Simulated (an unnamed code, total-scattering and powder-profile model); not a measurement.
**One structure, several PDFs: ZnSn2P2**

Space group I4/mmm (no. 139), a = 5.4138 Å, c = 7.3850 Å.

| site | atom | x | y | z |
| --- | --- | --- | --- | --- |
| 4d | Sn | 1/2 | 0 | 1/4 |
| 2a | Zn | 0 | 0 | 0 |
| 4e | P | 0 | 0 | 0.3089 |

The structure is made up (other elements in a known structure type) and was relaxed with DFT (PBEsol) in that symmetry; it need not be stable.

G(r) = 4πr[ρ(r) − ρ₀] is calculated in real space: each pair gives a Gaussian of variance (Ui + Uj)(1 − δ₂/r² + Qbroad²r²) and weight bi bj/⟨b⟩², damped by exp(−(Qdamp r)²/2) and cut at Qmax. Base settings: neutron weights, Uiso Sn 0.0062, Zn 0.0094, P 0.0106 Å², Qmax 35 Å⁻¹, Qdamp 0.017 Å⁻¹, Qbroad 0 Å⁻¹, δ₂ 0 Å², r up to 12.0 Å.

Maxima of clear prominence from the shortest distance on (24 at most), r in Å (G in Å⁻²): 2.74 (2.2), 3.27 (1.5), 4.14 (1.5), 5.34 (3.7), 6.14 (2.9), 6.91 (-0.5), 7.39 (1.7), 8.26 (3.0), 9.24 (5.1), 9.84 (1.2), 10.63 (0.4), 11.24 (3.7).

Change: Uiso to Sn 0.0124, Zn 0.0188, P 0.0212.

Maxima: 2.74 (1.2), 3.26 (0.6), 3.99 (1.1), 5.33 (2.1), 6.17 (2.1), 7.38 (0.8), 8.32 (2.1), 9.24 (3.1), 9.81 (0.1), 11.25 (2.6). Against the base, the maximum nearest 2.74 Å goes from 2.2 to 1.2 Å⁻² (shells may merge or split there), the r.m.s. of G beyond 8.4 Å goes from 1.99 to 1.45 and the largest change of G is -2.0 Å⁻², at 9.2 Å. Widths go as √(Ui + Uj), so peaks sink and close shells merge.

Change: Uiso to Sn 0.0248, Zn 0.0376, P 0.0424.

Maxima: 2.77 (0.6), 3.94 (0.8), 5.32 (1.0), 6.20 (1.3), 7.35 (0.0), 8.37 (1.4), 9.26 (1.7), 11.26 (1.7). Against the base, the maximum nearest 2.74 Å goes from 2.2 to 0.6 Å⁻² (shells may merge or split there), the r.m.s. of G beyond 8.4 Å goes from 1.99 to 1.08 and the largest change of G is -3.4 Å⁻², at 9.2 Å. Widths go as √(Ui + Uj), so peaks sink and close shells merge.

Measured cost of a run of the study that this comes from (unnamed code, cell relaxation, PBEsol, ZnSn2P2, 5 atoms, k-mesh 9×9×9, cutoff 420 eV): 80 s on 4 threads of Arm Neoverse V2, shared host.

[A formula made up here can match a known compound.]
